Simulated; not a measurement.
# Simulated STM of Ir(110)-(1x3)-O, hollow site, part 3 of 4

What would an STM show on Ir(110)-(1x3)-O, hollow site at several biases?

Plane-wave DFT, PBE-D3(BJ), built-in PAW (the session's first sound run).

So far, work function, upper face (eV): step 2 (relaxing the slab) 5.07.

### Step 3. Band densities for the images (continued)

Level of this step: plane-wave DFT, PBE-D3(BJ), built-in PAW; Tersoff-Hamann images.

Band density in the ca plane at fractional y = 0.500, with atoms of Ir and O within 0.2 Å of it.

Ten steps, logarithmic in the rise over the least value, from '0' (0.00 Å⁻³) to '9' (0.45 Å⁻³), each cell a mean:
```
01234554432233333222334432100000000000000000
01123444456643234565333332100000000000000000
00122345679974246898653221000000000000000000
00112246899997469999974211000000000000000000
00112235899986358899864321000000000000000000
00123344578853235787543321100000000000000000
01234444445533333443333332100000000000000000
01234555432233443223444332100000000000000000
01234554433333333223344332100000000000000000
01233444456643234565333332100000000000000000
00122335679964246898654321000000000000000000
00112246899997469999974211000000000000000000
00112245789986358999864211000000000000000000
00123344579853235797543321100000000000000000
01234444344433333443333332100000000000000000
01234554432233332112444432100000000000000000
01234554432233332223444322100000000000000000
01233444456642234554322221000000000000000000
00122334579863247887425652100000000000000000
00112234789986457897447974100000000000000000
00112234689985357897437873100000000000000000
00123344568853246776323442000000000000000000
01234444344432233333333221100000000000000000
01234554432233332113444332100000000000000000
```
Columns run along c (16.0 Å, from fractional 0.27 to 0.97 of the cell), rows up along a (11.5 Å). Atoms in or near the plane, at fractional coordinates: Ir at (0.43, 0.17), Ir at (0.43, 0.50), Ir at (0.43, 0.83), Ir at (0.55, 0.17), Ir at (0.55, 0.50), Ir at (0.55, 0.84), O at (0.63, 0.17).

By hand: a state at energy E under a flat barrier decays with κ = 0.512 √(barrier in eV) Å⁻¹. For the window at +0.05 V the mean barrier is 5.06 − (+0.03) = 5.03 eV, so κ = 1.15 Å⁻¹ for states at the zone centre; the fit gives 1.19 Å⁻¹. It is larger, as for states with momentum along the surface, which decay faster.

Over the biases and setpoints the corrugation runs from 0.34 to 0.89 Å.

### Step 4. Another functional: hamiltonian.xc = "rpbe"

This step: plane-wave DFT, RPBE, built-in PAW; Tersoff-Hamann images, but for the change named below.

The geometry is kept and the functional is RPBE; other changes against the main runs: but for the change named below files and no dispersion term, which doesn't act on the electrons.

File input.yaml:

```yaml
crystal:
  lattice:
    - [11.52, 0.0, 0.0]
    - [0.0, 2.7152900398, 0.0]
    - [0.0, 0.0, 22.9305800795]
  atoms:
    - { symbol: Ir, position: [1.7e-09, 0.0, 0.3706840372] }
    - { symbol: Ir, position: [0.3333333317, 0.0, 0.3706840372] }
    - { symbol: Ir, position: [0.6666666667, 0.0, 0.3706840372] }
    - { symbol: Ir, position: [0.1666666667, 0.5, 0.4298907828] }
    - { symbol: Ir, position: [0.5000000017, 0.5, 0.4298907828] }
    - { symbol: Ir, position: [0.8333333317, 0.5, 0.4298907828] }
    - { symbol: Ir, position: [-0.0002818381, 0.0, 0.4851962539] }
    - { symbol: Ir, position: [0.3336151714, 0.0, 0.4851962539] }
    - { symbol: Ir, position: [0.6666666667, 0.0, 0.4864349109] }
    - { symbol: Ir, position: [0.1666666667, 0.5, 0.5461677697] }
    - { symbol: Ir, position: [0.4976099727, 0.5, 0.5530355606] }
    - { symbol: Ir, position: [0.8357233606, 0.5, 0.5530355606] }
    - { symbol: Ir, position: [0.0003987835, 0.0, 0.6014963509] }
    - { symbol: Ir, position: [0.3329345499, 0.0, 0.6014963509] }
    - { symbol: Ir, position: [0.6666666667, 0.0, 0.6007433361] }
    - { symbol: O, position: [0.1666666667, 0.5, 0.6330699188] }
kpoints:
  mp_grid: { grid: [6, 22, 1] }
hamiltonian:
  xc: rpbe
scf:
  occupations: { method: fermi_dirac, width: 0.05 }
  convergence: { dr2_threshold: 1.0e-09 }
  n_extra_bands: 31
efield:
  axis: 3
  dipole_correction: true
  ramp_position: 0.97
  ramp_width: 0.06
output:
  band_densities: [{ e_range: [-0.4, 0] }, { e_range: [0, 0.4] }]
  write_potential: true
  write_density: true
  volumetric_format: npy
```

On the command line:

```
$ dft run input.yaml --threads 4 --pin off --max-ram 12288MiB --backend cpu --events-out ev --progress --plain --runs-dir out
```

Numbers of over 12 decimals in the logs are rounded to 6 here.

Log:

```text
[...]
Crystal: 16 atoms, lattice volume = 717.272 Å³
Basis set: ecut = 420 eV, 14111 PW (Γ)
Bands: 162, of which v1, the nominal top of the filled ones, is band 131 counted from 1 (130 counted from 0)
Symmetry: 4 space group operations
[...]
k-points: 48 of 132
[...]
SCF iter   1: F=—  HF=-179788.352436 eV  |F-HF|=—  |Δ(HF+E_count)|=         —  Δρ=1.29e-2  dr2=1.46e1  ethr=1.77e-3  p=-0.107 e·Å  D=-2.70e-2 V/Å  ΔV_dip=0.62 eV  dr2_dipole=4.86e0  V_vac-E_F(+/−)=5.11/4.49 eV  ⟨swp⟩=8.2  Hψ=33021  notcnv=0  defer=351
[...]
SCF iter  12: F=-179788.148221 eV  HF=-179788.148221 eV  |F-HF|=1.05e-9  |Δ(HF+E_count)|=   7.45e-9  Δρ=1.57e-7  dr2=3.57e-10  ethr=1.00e-12  p=-0.050 e·Å  D=-1.26e-2 V/Å  ΔV_dip=0.29 eV  dr2_dipole=1.79e-12  V_vac-E_F(+/−)=4.89/4.60 eV  ⟨swp⟩=19.2  Hψ=28342  notcnv=0
SCF 1 converged in 12 iterations: F = -179788.148221 eV  dr2 = 3.57e-10
[...]
SCF converged after 12 iterations
Free energy (F): -179788.148221 eV
[...]
Internal energy: -179787.965473 eV  (E = F + TS)
E sigma→0 (E₀):  -179788.056847 eV
Entropy (-TS):   -0.182749 eV (-11.422 meV/atom)
Fermi energy:    4.423887 eV
Dipole field:    D = -0.012628 V/Å  (p = -0.050054 e·Å, saw-weighted, corrected)
Work function:   Φ+ = 4.8905 eV   Φ− = 4.6010 eV
[...]
--- Band table (eV; the first three rows and the last of 48) ---
  k-point 0: bands = [... 127 lower, 3.9108, 4.0208, 4.0435, 4.0637, 4.1875, 4.4528, 4.4773, 4.5687, ... 27 higher]
  k-point 1: bands = [... 127 lower, 3.7795, 3.9746, 3.9989, 4.2397, 4.2684, 4.3969, 4.4510, 4.5047, ... 27 higher]
  k-point 2: bands = [... 127 lower, 3.8408, 3.8525, 3.9314, 4.2146, 4.3391, 4.3392, 4.4817, 4.5351, ... 27 higher]
  k-point 47: bands = [... 127 lower, 4.9800, 5.0643, 5.3099, 5.3338, 5.3487, 5.3640, 5.3971, 5.4104, ... 27 higher]
--- Band densities, each state counted as filled ---
  window                                       electrons  max residual (eV)  cut levels
  e_range: [-0.4, 0]                            8.045455             4.2e-6           0
  e_range: [0, 0.4]                             8.212121             3.8e-5           0
```

Elapsed: 5 min, on 4 threads of Arm Neoverse V1, shared host; peak memory 6.4 GiB; 20 min of CPU time.

Numbers from this step:

```yaml
energy_at_zero_smearing: -179788.0568 eV
work_function_upper_face: 4.891 eV
work_function_lower_face: 4.601 eV
dipole_along_the_normal: -0.05005 e·Å
decay_constant_at_minus_0p4_v: 1.234 Å⁻¹
decay_constant_at_plus_0p4_v: 1.147 Å⁻¹
step_between_the_vacuum_levels: 0.2895 eV
```

Tip height over the top atom over a1 and a2. Constant current at the density 5.870e-06 e/Å^3, sample bias -0.4 V.

Ten even steps from '0' (3.13 Å) to '9' (3.61 Å):
```
985200358999877899998777899
985200258999877899998777899
975200258999877899998777899
975200258999877899998777899
975200258999877789998777899
975200258999877789998767899
975200258999876789998767899
975200257999866789998767899
975200257999766789998767899
975200257999766789998767899
975200257999766789998767899
975200257999866789998767899
975200258999876789998767899
975200258999877789998767899
975200258999877789998777899
975200258999877899998777899
975200258999877899998777899
985200258999877899998777899
985200358999877899998777899
985200358999877899998777999
```
Columns: a1 from 0 to 0.975; rows upwards: a2 from 0 to 0.95.

Tip height over the top atom over a1 and a2. Constant current at the density 1.715e-05 e/Å^3, sample bias +0.4 V.

Ten even steps from '_' (2.89 Å) to '@' (3.79 Å):
```
**++--..____..--++**********##%%@@@@@@@@@@%%##********
**++--..____..--++**********##%%@@@@@@@@@@%%##********
**++--..____..--++**********##%%@@@@@@@@@@%%##********
**++--..____..--++**********##%%@@@@@@@@@@%%##********
**++--..____..--++**********##%%@@@@@@@@@@%%##********
**++--..____..--++**********##%%@@@@@@@@@@%%##********
++==--..____..--++**********##%%@@@@@@@@%%%%##********
++==--..____..--++**********##%%@@@@@@@@%%%%##********
++==--..____..--++++********##%%@@@@@@@@%%%%##********
++==--..____..--++++********##%%@@@@@@@@%%%%##********
++==--..____..--++++********##%%@@@@@@@@%%%%##********
++==--..____..--++**********##%%@@@@@@@@%%%%##********
++==--..____..--++**********##%%@@@@@@@@%%%%##********
**++--..____..--++**********##%%@@@@@@@@@@%%##********
**++--..____..--++**********##%%@@@@@@@@@@%%##********
**++--..____..--++**********##%%@@@@@@@@@@%%##********
**++--..____..--++**********##%%@@@@@@@@@@%%##********
**++--..____..--++**********##%%@@@@@@@@@@%%##********
**++--..____..--++**********##%%@@@@@@@@@@%%##********
**++--..____..--++**********##%%@@@@@@@@@@%%##********
```
Columns: a1 from 0 to 0.975; rows upwards: a2 from 0 to 0.95.

The work function comes to 4.89 eV, -0.16 eV from the first level.

### Step 5. Another functional: hamiltonian.xc = "lda"

This step: plane-wave DFT, LDA, built-in PAW; Tersoff-Hamann images, but for the change named below.

The geometry is kept and the functional is LDA; other changes against the main runs: but for the change named below files and no dispersion term, which doesn't act on the electrons.

input.yaml, as its differences from that of step 4:

```diff
@@ -25,3 +25,3 @@
 hamiltonian:
-  xc: rpbe
+  xc: lda
 scf:
```

Log:

```text
[...]
Crystal: 16 atoms, lattice volume = 717.272 Å³
Basis set: ecut = 420 eV, 14111 PW (Γ)
Bands: 162, of which v1, the nominal top of the filled ones, is band 131 counted from 1 (130 counted from 0)
Symmetry: 4 space group operations
[...]
k-points: 48 of 132
[...]
SCF iter   1: F=—  HF=-175490.586027 eV  |F-HF|=—  |Δ(HF+E_count)|=         —  Δρ=1.44e-2  dr2=1.52e1  ethr=1.77e-3  p=-0.107 e·Å  D=-2.70e-2 V/Å  ΔV_dip=0.62 eV  dr2_dipole=5.07e0  V_vac-E_F(+/−)=5.51/4.89 eV  ⟨swp⟩=8.4  Hψ=33709  notcnv=0  defer=321
[...]
SCF iter  13: F=-175490.308947 eV  HF=-175490.308947 eV  |F-HF|=8.73e-11  |Δ(HF+E_count)|=   3.81e-9  Δρ=1.10e-7  dr2=2.00e-10  ethr=1.00e-12  p=-0.051 e·Å  D=-1.29e-2 V/Å  ΔV_dip=0.30 eV  dr2_dipole=7.04e-14  V_vac-E_F(+/−)=5.44/5.14 eV  ⟨swp⟩=18.2  Hψ=26140  notcnv=0
[...]
SCF 1 converged in 13 iterations: F = -175490.308947 eV  dr2 = 2.00e-10
[...]
SCF converged after 13 iterations
Free energy (F): -175490.308947 eV
[...]
Internal energy: -175490.123119 eV  (E = F + TS)
E sigma→0 (E₀):  -175490.216033 eV
Entropy (-TS):   -0.185828 eV (-11.614 meV/atom)
Fermi energy:    3.914042 eV
Dipole field:    D = -0.012884 V/Å  (p = -0.051069 e·Å, saw-weighted, corrected)
Work function:   Φ+ = 5.4383 eV   Φ− = 5.1429 eV
[...]
--- Band table (eV; the first three rows and the last of 48) ---
  k-point 0: bands = [... 127 lower, 3.3974, 3.5183, 3.5510, 3.5578, 3.6748, 3.9433, 3.9503, 4.0354, ... 27 higher]
  k-point 1: bands = [... 127 lower, 3.2689, 3.4659, 3.5070, 3.7348, 3.7602, 3.8866, 3.9309, 3.9830, ... 27 higher]
  k-point 2: bands = [... 127 lower, 3.3211, 3.3424, 3.4360, 3.7155, 3.8241, 3.8263, 3.9774, 4.0242, ... 27 higher]
  k-point 47: bands = [... 127 lower, 4.4691, 4.5542, 4.7863, 4.8256, 4.8382, 4.8492, 4.8764, 4.8981, ... 27 higher]
--- Band densities, each state counted as filled ---
  window                                       electrons  max residual (eV)  cut levels
  e_range: [-0.4, 0]                            8.060606             3.0e-6           0
  e_range: [0, 0.4]                             8.303030             2.8e-5           0
```

Elapsed: 5.3 min, on 4 threads; peak memory 6.3 GiB.

Numbers from this step:

| Item | Value |
| --- | --- |
| energy at zero smearing | -175490.2160 eV |
| work function, upper face | 5.438 eV |
| work function, lower face | 5.143 eV |
| dipole along the normal | -0.05107 e·Å |
| decay constant at -0.4 V | 1.302 Å⁻¹ |
| decay constant at +0.4 V | 1.223 Å⁻¹ |
| step between the vacuum levels | 0.2954 eV |

Tip height over the top atom over a1 and a2. Constant current at the density 4.240e-06 e/Å^3, sample bias -0.4 V.

Values in Å, 12 rows by 16 columns, each cell a mean:
```
3.55 3.39 3.18 3.20 3.42 3.56 3.59 3.53 3.49 3.54 3.59 3.58 3.52 3.50 3.56 3.60
3.55 3.38 3.18 3.20 3.42 3.56 3.59 3.53 3.49 3.54 3.59 3.58 3.52 3.49 3.55 3.60
3.55 3.38 3.17 3.19 3.41 3.56 3.59 3.52 3.48 3.54 3.59 3.58 3.51 3.48 3.55 3.59
3.54 3.37 3.17 3.19 3.41 3.55 3.58 3.51 3.48 3.53 3.59 3.57 3.51 3.48 3.54 3.59
3.54 3.37 3.16 3.18 3.40 3.55 3.58 3.51 3.47 3.53 3.58 3.57 3.50 3.47 3.53 3.58
3.54 3.37 3.16 3.18 3.40 3.55 3.57 3.50 3.47 3.53 3.58 3.57 3.50 3.47 3.53 3.58
3.54 3.37 3.16 3.18 3.40 3.55 3.58 3.51 3.47 3.53 3.58 3.57 3.50 3.47 3.53 3.58
3.54 3.37 3.17 3.19 3.41 3.55 3.58 3.51 3.47 3.53 3.59 3.57 3.51 3.47 3.54 3.58
3.54 3.38 3.17 3.19 3.41 3.56 3.58 3.52 3.48 3.53 3.59 3.58 3.51 3.48 3.54 3.59
3.55 3.38 3.18 3.20 3.41 3.56 3.59 3.52 3.49 3.54 3.59 3.58 3.52 3.49 3.55 3.59
3.55 3.38 3.18 3.20 3.42 3.56 3.59 3.53 3.49 3.54 3.59 3.58 3.52 3.49 3.55 3.60
3.55 3.39 3.18 3.20 3.42 3.57 3.59 3.53 3.50 3.54 3.59 3.58 3.52 3.50 3.56 3.60
```
Columns: a1 from 0 to 0.975; rows upwards: a2 from 0 to 0.95.

Tip height over the top atom over a1 and a2. Constant current at the density 1.148e-05 e/Å^3, sample bias +0.4 V.

Ten even steps from '_' (2.92 Å) to '@' (3.77 Å):
```
**++--..____::==++**********##%%@@@@@@@@@@%%##********
**++--..____::==++**********##%%@@@@@@@@@@%%##********
**++--..____::--++**********##%%@@@@@@@@%%%%##********
**++--..____..--++**********##%%@@@@@@@@%%%%##********
**++--..____..--++**********##%%@@@@@@@@%%%%##********
**++--..____..--++**********##%%@@@@@@@@%%%%##********
**++--..____..--++**********##%%@@@@@@@@%%####********
**++--..____..--++**********##%%@@@@@@@@%%####********
**++--..____..--++**********##%%@@@@@@@@%%####********
**++--..____..--++**********##%%@@@@@@@@%%####********
**++--..____..--++**********##%%@@@@@@@@%%####********
**++--..____..--++**********##%%@@@@@@@@%%####********
**++--..____..--++**********##%%@@@@@@@@%%####********
**++--..____..--++**********##%%@@@@@@@@%%%%##********
**++--..____..--++**********##%%@@@@@@@@%%%%##********
**++--..____..--++**********##%%@@@@@@@@%%%%##********
**++--..____::--++**********##%%@@@@@@@@%%%%##********
**++--..____::==++**********##%%@@@@@@@@@@%%##********
**++--..____::==++**********##%%@@@@@@@@@@%%##********
**++--..____::==++**********##%%@@@@@@@@@@%%##********
```
Columns: a1 from 0 to 0.975; rows upwards: a2 from 0 to 0.95.

The work function comes to 5.44 eV, +0.38 eV from the first level.

(Part 3 of 4 ends here.)

[Logs are printed without paths, hosts, clocks, repeated set-up lines and the standing remarks that a program may print on its own settings, such as how far it seeks lower states.]

[Hosts, paths, dates, database ids (printed as entryN), source tags and the programs' standing remarks are cut or masked in the printed files.]
